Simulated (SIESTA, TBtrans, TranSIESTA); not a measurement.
# 5 layers of Pt in Au(100), on the host's in-plane sites (relaxed at zero bias, lead layers held): electron transport, part 4 of 5

Which level of theory is enough for the transmission of 5 layers of Pt in Au(100), on the host's in-plane sites (relaxed at zero bias, lead layers held)? The current runs along the third cell vector; the first and last atoms are layers of the leads.

SIESTA 5.4.2, TranSIESTA 5.4.2 and TBtrans 5.4.2; PBE, numerical atomic orbitals (DZP), PseudoDojo norm-conserving files converted to PSML; other levels are named step by step (the session's first sound run).

So far, transmission at the Fermi level: step 5 (transmission at zero bias, case PBE, DZP) 0.637; step 7 (case energy shift 0.02 Ry) 0.634; step 9 (case basis SZP) 0.633.

**10. The junction at zero bias, case periodic cell**

This step: PBE, numerical atomic orbitals (DZP), PseudoDojo norm-conserving files converted to PSML; periodic run of the junction (SIESTA 5.4.2).

Changed here: periodic cell. A periodic run needs no contour and no self-energies in its cycle; at zero bias it agrees with the open one where the leads screen well.

File DEV.fdf:

```
SystemLabel DEV
NumberOfAtoms 18
NumberOfSpecies 2
%block ChemicalSpeciesLabel
  1 79 Au
  2 78 Pt
%endblock ChemicalSpeciesLabel
LatticeConstant 1.0 Ang
%block LatticeVectors
  2.948635 0.000000 0.000000
  0.000000 2.948635 0.000000
  0.000000 0.000000 36.100792
%endblock LatticeVectors
AtomicCoordinatesFormat Ang
%block AtomicCoordinatesAndAtomicSpecies
  0.000000 0.000000 1.042500 1
  1.474318 1.474318 3.127500 1
  0.000000 0.000000 5.212500 1
  1.474318 1.474318 7.297500 1
  0.000001 0.000001 9.352948 1
  1.474318 1.474318 11.400217 1
  0.000000 0.000000 13.364208 2
  1.474318 1.474318 15.198900 2
  0.000000 0.000000 17.006402 2
  1.474318 1.474318 18.814143 2
  0.000000 0.000000 20.650567 2
  1.474318 1.474318 22.613630 1
  0.000001 0.000001 24.666155 1
  1.474318 1.474318 26.732148 1
  0.000000 0.000000 28.803292 1
  1.474318 1.474318 30.888292 1
  0.000000 0.000000 32.973292 1
  1.474318 1.474318 35.058292 1
%endblock AtomicCoordinatesAndAtomicSpecies
XC.Functional GGA
XC.Authors PBE
PAO.BasisSize DZP
PAO.EnergyShift 0.01 Ry
PAO.SplitNorm 0.15
Mesh.Cutoff 300 Ry
ElectronicTemperature 300 K
Spin non-polarized
MaxSCFIterations 200
SCF.MustConverge true
SCF.DM.Tolerance 0.0001
SCF.H.Tolerance 0.001 eV
SCF.Mixer.Method Pulay
SCF.Mixer.Weight 0.05
SCF.Mixer.History 10
WriteMullikenPop 1
%block kgrid.MonkhorstPack
  10 0 0 0.0
  0 10 0 0.0
  0 0 2 0.0
%endblock kgrid.MonkhorstPack
%block TS.Elecs
  Left
  Right
%endblock TS.Elecs
%block TS.Elec.Left
  HS ELEC.TSHS
  DM-init bulk
  chemical-potential Left
  semi-inf-direction -A3
  electrode-position 1
  bulk true
  Eta 0.0001 eV
  Out-of-core true
  tbt.Out-of-core false
%endblock TS.Elec.Left
%block TS.Elec.Right
  HS ELEC.TSHS
  DM-init bulk
  chemical-potential Right
  semi-inf-direction +A3
  electrode-position end -1
  bulk true
  Eta 0.0001 eV
  Out-of-core true
  tbt.Out-of-core false
%endblock TS.Elec.Right
%block TS.ChemPots
  Left
  Right
%endblock TS.ChemPots
%block TS.ChemPot.Left
  mu V/2
  contour.eq
    begin
      C-Left
      T-Left
    end
%endblock TS.ChemPot.Left
%block TS.Contour.C-Left
  part circle
  from -130.0 eV + V/2 to -10 kT + V/2
  points 40
  method g-legendre
%endblock TS.Contour.C-Left
%block TS.Contour.T-Left
  part tail
  from prev to inf
  points 10
  method g-fermi
%endblock TS.Contour.T-Left
%block TS.ChemPot.Right
  mu -V/2
  contour.eq
    begin
      C-Right
      T-Right
    end
%endblock TS.ChemPot.Right
%block TS.Contour.C-Right
  part circle
  from -130.0 eV - V/2 to -10 kT - V/2
  points 40
  method g-legendre
%endblock TS.Contour.C-Right
%block TS.Contour.T-Right
  part tail
  from prev to inf
  points 10
  method g-fermi
%endblock TS.Contour.T-Right
TS.Elecs.Neglect.Principal true
TS.Contours.Eq.Pole 2.5 eV
%block TS.Contours.nEq
  neq
%endblock TS.Contours.nEq
%block TS.Contour.nEq.neq
  part line
  from -|V|/2 - 5 kT to |V|/2 + 5 kT
  delta 0.02 eV
  method mid-rule
%endblock TS.Contour.nEq.neq
Diag.ParallelOverK true
SaveElectrostaticPotential true
DM.UseSaveDM true
SolutionMethod diagon
TS.HS.Save true
```

The run is started by

```
OMP_NUM_THREADS=1 mpirun -n 4 siesta DEV.fdf > periodic.scf0.out
```

What it wrote:

```text
[...]
initatomlists: Number of atoms, orbitals, and projectors:     18   342   485
siesta: k-grid: Number of k-points = 116
Attempting to read DM from file... Failed...
InitMesh: MESH = 32 x 32 x 384 = 393216
[...]
iscf     Eharris(eV)        E_KS(eV)     FreeEng(eV)     dDmax    Ef(eV) dHmax(eV)
[...]
scf:   26   -70171.493040   -70171.493041   -70171.521469  0.000029 -1.736187  0.001752
   scf:   27   -70171.493037   -70171.493039   -70171.521469  0.000041 -1.736158  0.001201
   scf:   28   -70171.493036   -70171.493038   -70171.521469  0.000028 -1.736186  0.001039
   scf:   29   -70171.493034   -70171.493036   -70171.521469  0.000036 -1.736228  0.000677
[...]
SCF Convergence by DM+H criterion
max |DM_out - DM_in|         :     0.0000357788
max |H_out - H_in|      (eV) :     0.0006771271
SCF cycle converged after 29 iterations
siesta:         Total =  -70171.493036
siesta:         Fermi =      -1.736228
Job completed
```

Wall time 2.6 min (4 MPI ranks of Arm Neoverse V1, shared host); peak memory 0.92 GiB.

Counted from each run's Fermi level, the end layer's on-site energies lie 0.018 eV from those of the bulk electrode, a small step on average.

**11. T(E) at 0 V, case periodic cell**

This step: PBE, numerical atomic orbitals (DZP), PseudoDojo norm-conserving files converted to PSML; Hamiltonian of the periodic cell between leads' self-energies (TBtrans 5.4.2).

File TBT.fdf:

```
TS.Voltage 0 eV
TBT.HS DEV.TSHS
%block TBT.k
  18 0 0 0.0
  0 18 0 0.0
  0 0 1 0.0
%endblock TBT.k
%block TBT.Contour.line
  from -1.02 eV to 1.02 eV
  delta 0.04 eV
  method mid-rule
%endblock TBT.Contour.line
TBT.T.Bulk true
TBT.DOS.Gf true
TBT.T.Eig 0
TBT.Elecs.Eta 0.0001 eV
%include DEV.fdf
```

The run is started by

```
OMP_NUM_THREADS=1 mpirun -n 4 tbtrans TBT.fdf > periodic.tbt0.out
```

What it wrote:

```text
[set-up: chosen lines alone; mixer, timer, moment and ruler lines and repeats of a warning are left out throughout]
                           *  WELCOME TO TBtrans  *
reinit: Reading from file TBT.fdf
reinit: System Label: DEV
tbt: Number of transport k-points = 164
tbt: Electronic temperature (reference)             =  300.0000 K
tbt: No applied bias
tbt:           >> Electrodes <<
tbt: >> Left
tbt:   Chemical shift                               =    0.000000 eV
tbt:   Electronic temperature                       =  300.000000 K
[...]
tbt:   Electronic temperature                       =  300.000000 K
tbt:   Electrode self-energy imaginary Eta          =  0.1000E-03 eV
ts:              >> TBtrans contour <<
 Left principal cell is perfect!
 Right principal cell is perfect!
Region (10): [A]-device
  [ 5 -- 14 ]
  [ 1 -- 4 ]
  [ 5 -- 8 ]
  [ 15 -- 18 ]
  [ 13 -- 14 ]
Region (4): [TRI] device region
tbt: [memory] sum of electrode and sparse: 5.237 MB
tbt: Estimated file size of DEV.TBT.nc: 11.017 MB
[...]
Currents (ensure entire Fermi function window):
Left -> Right, V [V] / I [A]:  0.00000     V /  0.00000     A
Left -> Right, V [V] / P [W]:  0.00000     V /  0.00000     W
```

Run time: 1.9 min. Hardware: 4 MPI ranks; peak memory 0.21 GiB.

One spin. The transmission by energy, zero at the Fermi level:

energy (eV), transmission and a bar from the least value:
```
   -1.000      0.368 #
   -0.960      0.375 ##
   -0.880      0.343 
   -0.840      0.413 ####
   -0.800      0.411 ####
   -0.720      0.476 #######
   -0.680      0.534 ###########
   -0.640      0.531 ###########
   -0.560      0.592 ##############
   -0.520      0.597 ##############
   -0.440      0.611 ###############
   -0.400      0.557 ############
   -0.360      0.618 ###############
   -0.280      0.638 #################
   -0.240      0.632 ################
   -0.200      0.635 ################
   -0.120      0.625 ################
   -0.080      0.659 ##################
   -0.040      0.637 #################
    0.000      0.638 #################
    0.040      0.636 ################
    0.080      0.655 ##################
    0.120      0.670 ##################
    0.200      0.684 ###################
    0.240      0.743 ######################
    0.280      0.752 #######################
    0.360      0.790 #########################
    0.400      0.802 ##########################
    0.440      0.812 ##########################
    0.520      0.856 #############################
    0.560      0.870 ##############################
    0.640      0.876 ##############################
    0.680      0.867 #############################
    0.720      0.866 #############################
    0.800      0.845 ############################
    0.840      0.845 ############################
    0.880      0.846 ############################
    0.960      0.850 ############################
    1.000      0.852 #############################
```

The conductance is 0.641 G0, within 0.5 % of that of the case PBE, DZP. Per area that is a resistance of 0.00175 Ω µm², or 0.546 fΩ m² once the contact resistance of the lead's 0.9309 channels (thermal mean) is taken off.

**12. The junction at zero bias, case functional LDA**

This step: LDA, numerical atomic orbitals (DZP), PseudoDojo norm-conserving files converted to PSML; open system by non-equilibrium Green functions (TranSIESTA 5.4.2).

Changed here: functional LDA. The functional moves the levels of the channel against the Fermi level. The electrode was run again at this level first.

DEV.fdf: that of step 10 with these lines changed.

```diff
@@ -34,4 +34,4 @@
 %endblock AtomicCoordinatesAndAtomicSpecies
-XC.Functional GGA
-XC.Authors PBE
+XC.Functional LDA
+XC.Authors PW92
 PAO.BasisSize DZP
@@ -44,4 +44,6 @@
 SCF.MustConverge true
-SCF.DM.Tolerance 0.0001
-SCF.H.Tolerance 0.001 eV
+SCF.DM.Tolerance 0.002
+SCF.H.Tolerance 0.03 eV
+TS.SCF.DM.Tolerance 0.0001
+TS.SCF.H.Tolerance 2.205e-04 Ry
 SCF.Mixer.Method Pulay
@@ -139,3 +141,5 @@
 DM.UseSaveDM true
-SolutionMethod diagon
-TS.HS.Save true
+SolutionMethod transiesta
+TS.Voltage 0 eV
+TS.SCF.dQ.Converge false
+TS.Contours.nEq.Eta 0.005 eV
```

The run is started by

```
OMP_NUM_THREADS=1 mpirun -n 4 siesta DEV.fdf > lda.scf0.out
```

What it wrote:

```text
[...]
initatomlists: Number of atoms, orbitals, and projectors:     18   342   485
siesta: k-grid: Number of k-points = 116
ts: Voltage                                         =    0.0000 Volts
Attempting to read DM, EDM from TSDE file... Failed...
Attempting to read DM from file... Failed...
InitMesh: MESH = 32 x 32 x 384 = 393216
[...]
iscf     Eharris(eV)        E_KS(eV)     FreeEng(eV)     dDmax    Ef(eV) dHmax(eV)
[...]
ts-scf:   18   -79659.769729   -79659.769801   -79659.769801  0.000016 -2.686251  0.004791
[...]
ts-scf:   20   -79659.767937   -79659.768353   -79659.768353  0.000024 -2.686251  0.003428
ts-q:   184.404    75.409     0.599    75.409     0.597  0.100E-01
ts-scf:   21   -79659.766888   -79659.767629   -79659.767629  0.000019 -2.686251  0.000698
[...]
SCF Convergence by DM+H criterion
max |DM_out - DM_in|         :     0.0000194167
max |H_out - H_in|      (eV) :     0.0006980366
     Q(TS) - Q(dev)          :     0.0100364780
SCF cycle converged after 21 iterations
Total charge                  [Q]  :    337.01004
Excess charge                [dQ]  :  1.00365E-02
siesta:         Total =  -69954.788427
siesta:         Fermi =      -2.686251
Job completed
```

Elapsed: 4.4 min, on 4 MPI ranks; peak memory 0.92 GiB.

The open region is not held to a fixed charge; it ends 0.01 electron over neutrality, which is small.

**13. Transmission at zero bias, case functional LDA**

This step: LDA, numerical atomic orbitals (DZP), PseudoDojo norm-conserving files converted to PSML; open system by non-equilibrium Green functions (TBtrans 5.4.2).

TBT.fdf: that of step 11 with these lines changed.

```diff
@@ -1,3 +1,2 @@
 TS.Voltage 0 eV
-TBT.HS DEV.TSHS
 %block TBT.k
```

The run is started by

```
OMP_NUM_THREADS=1 mpirun -n 4 tbtrans TBT.fdf > lda.tbt0.out
```

What it wrote:

```text
[set-up: chosen lines alone; mixer, timer, moment and ruler lines and repeats of a warning are left out throughout]
                           *  WELCOME TO TBtrans  *
reinit: Reading from file TBT.fdf
reinit: System Label: DEV
tbt: Number of transport k-points = 164
tbt: Electronic temperature (reference)             =  300.0000 K
tbt: No applied bias
tbt:           >> Electrodes <<
tbt: >> Left
tbt:   Chemical shift                               =    0.000000 eV
tbt:   Electronic temperature                       =  300.000000 K
[...]
tbt:   Electronic temperature                       =  300.000000 K
tbt:   Electrode self-energy imaginary Eta          =  0.1000E-03 eV
ts:              >> TBtrans contour <<
 Left principal cell is perfect!
 Right principal cell is perfect!
Region (10): [A]-device
  [ 5 -- 14 ]
  [ 1 -- 4 ]
  [ 5 -- 7 ]
  [ 15 -- 18 ]
  [ 13 -- 14 ]
Region (4): [TRI] device region
tbt: [memory] sum of electrode and sparse: 5.220 MB
tbt: Estimated file size of DEV.TBT.nc: 11.017 MB
[...]
Currents (ensure entire Fermi function window):
Left -> Right, V [V] / I [A]:  0.00000     V /  0.00000     A
Left -> Right, V [V] / P [W]:  0.00000     V /  0.00000     W
```

Wall time 1.8 min (4 MPI ranks); peak memory 0.21 GiB.

One spin. Transmission against energy, zero at the Fermi level:

```
energy (eV)  transmission
     -1.000         0.394
     -0.960         0.372
     -0.880         0.361
     -0.840         0.387
     -0.800         0.390
     -0.720         0.462
     -0.680         0.493
     -0.640         0.540
     -0.560         0.589
     -0.520         0.596
     -0.440         0.604
     -0.400         0.587
     -0.360         0.621
     -0.280         0.657
     -0.240         0.656
     -0.200         0.615
     -0.120         0.620
     -0.080         0.655
     -0.040         0.642
      0.000         0.631
      0.040         0.639
      0.080         0.657
      0.120         0.668
      0.200         0.668
      0.240         0.746
      0.280         0.756
      0.360         0.797
      0.400         0.808
      0.440         0.817
      0.520         0.859
      0.560         0.872
      0.640         0.877
      0.680         0.867
      0.720         0.868
      0.800         0.844
      0.840         0.846
      0.880         0.847
      0.960         0.851
      1.000         0.854
```

The conductance is 0.640 G0, within 0.5 % of that of the case PBE, DZP. Per area that is a resistance of 0.00175 Ω µm², or 0.556 fΩ m² once the contact resistance of the lead's 0.9364 channels (thermal mean) is taken off.

**14. The ladder of levels**

This step: transmission of one junction over levels of basis, functional and code, with cost (SIESTA post-processed).

The levels are set side by side. They share one geometry, unless a row names other leads, so they differ by the settings that each row names.

Times from shared hosts. Ladder, by row:

```
               level  program  T at E_F, sum over listed spins  conductance (G0)  r.m.s. of T(E) from the first row  core-minutes, all zero-bias steps
            PBE, DZP  TBtrans                           0.6368            0.6392                                  0                              24.47
energy shift 0.02 Ry  TBtrans                           0.6343            0.6336                           0.008014                              22.24
           basis SZP  TBtrans                           0.6326             0.637                            0.01579                               9.62
       periodic cell  TBtrans                           0.6381            0.6405                           0.003512                              18.49
      functional LDA  TBtrans                           0.6306            0.6396                             0.0116                              25.62
```

1e-10 stands for smaller values and for energies where a level's lead has no channel. The transmission by energy, zero at the Fermi level:

```
energy (eV)  PBE, DZP  energy shift 0.02 Ry  basis SZP  periodic cell  functional LDA
     -1.000     0.368                 0.376      0.387          0.368           0.394
     -0.920     0.375                 0.390      0.348          0.375           0.384
     -0.840     0.408                 0.398      0.461          0.413           0.387
     -0.760     0.469                 0.450      0.490          0.472           0.452
     -0.680     0.531                 0.514      0.532          0.534           0.493
     -0.600     0.589                 0.583      0.596          0.595           0.572
     -0.520     0.593                 0.592      0.598          0.597           0.596
     -0.440     0.617                 0.594      0.621          0.611           0.604
     -0.360     0.616                 0.617      0.607          0.618           0.621
     -0.280     0.652                 0.651      0.642          0.638           0.657
     -0.200     0.624                 0.618      0.627          0.635           0.615
     -0.120     0.624                 0.621      0.621          0.625           0.620
     -0.040     0.636                 0.614      0.629          0.637           0.642
      0.000     0.637                 0.634      0.633          0.638           0.631
      0.040     0.634                 0.636      0.638          0.636           0.639
      0.120     0.667                 0.669      0.661          0.670           0.668
      0.200     0.683                 0.662      0.644          0.684           0.668
      0.280     0.754                 0.746      0.759          0.752           0.756
      0.360     0.790                 0.794      0.784          0.790           0.797
      0.440     0.811                 0.813      0.807          0.812           0.817
      0.520     0.855                 0.852      0.846          0.856           0.859
      0.600     0.875                 0.875      0.874          0.876           0.877
      0.640     0.877                 0.874      0.878          0.876           0.877
      0.680     0.867                 0.867      0.880          0.867           0.867
      0.760     0.867                 0.858      0.869          0.860           0.866
      0.840     0.845                 0.846      0.845          0.845           0.846
      0.920     0.848                 0.848      0.847          0.848           0.849
      1.000     0.852                 0.852      0.850          0.852           0.854
```

(Part 4 of 5 ends here.)

[Logs are printed without paths, hosts, clocks, repeated set-up lines and the standing remarks that a program may print on its own settings, such as how far it seeks lower states.]

[Hosts, paths, dates, database ids (printed as entryN), source tags and the programs' standing remarks are cut or masked in the printed files.]

[The hand estimate by Mott's formula is printed only where it lies within 25 % of the full integral.]
